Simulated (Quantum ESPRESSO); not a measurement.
# Energy and gap at +3 % biaxial strain: 1T-HfS2, 1 layer

**Set-up.** Quantum ESPRESSO 7.5 driven by ASE, PBE, GBRV ultrasoft, ESM (bc1); atomic heights clamped; cell area 11.548 Å² at zero strain.

| strain (%) | energy (meV a cell) | gap on the mesh (eV) |
| --- | --- | --- |
| −3 | 93.70 | 1.096 |
| −1.5 | 21.41 | 1.227 |
| 0 | 0.00 | 1.341 |
| +1.5 | 23.53 | 1.440 |

**Question.** What are energy and gap at +3 %, and how stiff is the sheet?

By hand: About zero, E'' = (21.41 + 23.53 − 2 × 0.00)/1.5² = 19.97 meV per %² and E' = (23.53 − 21.41)/3 = 0.71 meV per %. With E = A K ε², where K = (C11 + C22)/2 + C12 (C11 + C12 for a hexagonal sheet), K = 19.97 × 10/(2 × 11.548) × 16.02 = 139 N/m. The parabola gives E(+3 %) = 0.00 + 3 × (0.71) + 4.5 × 19.97 = 92.0 meV. Continuing the last slope, the gap is 2 × 1.440 − 1.341 = 1.539 eV.

What the calculation gave: E = 88.0 meV and the gap 1.524 eV. The parabola misses by +4.0 meV, too high, since bonds soften under tension. The gap's line misses by +0.015 eV.

**Limits.** Clamped heights stiffen sheets with several planes. Semilocal gap, no spin-orbit coupling.

Run time: 4 min on 2 MPI ranks of AMD EPYC 9R45 (Zen 5), shared host (Quantum ESPRESSO, whole script of 5 runs, PBE, HfS2, k-mesh 12×12×1, cutoff 40 Ry).
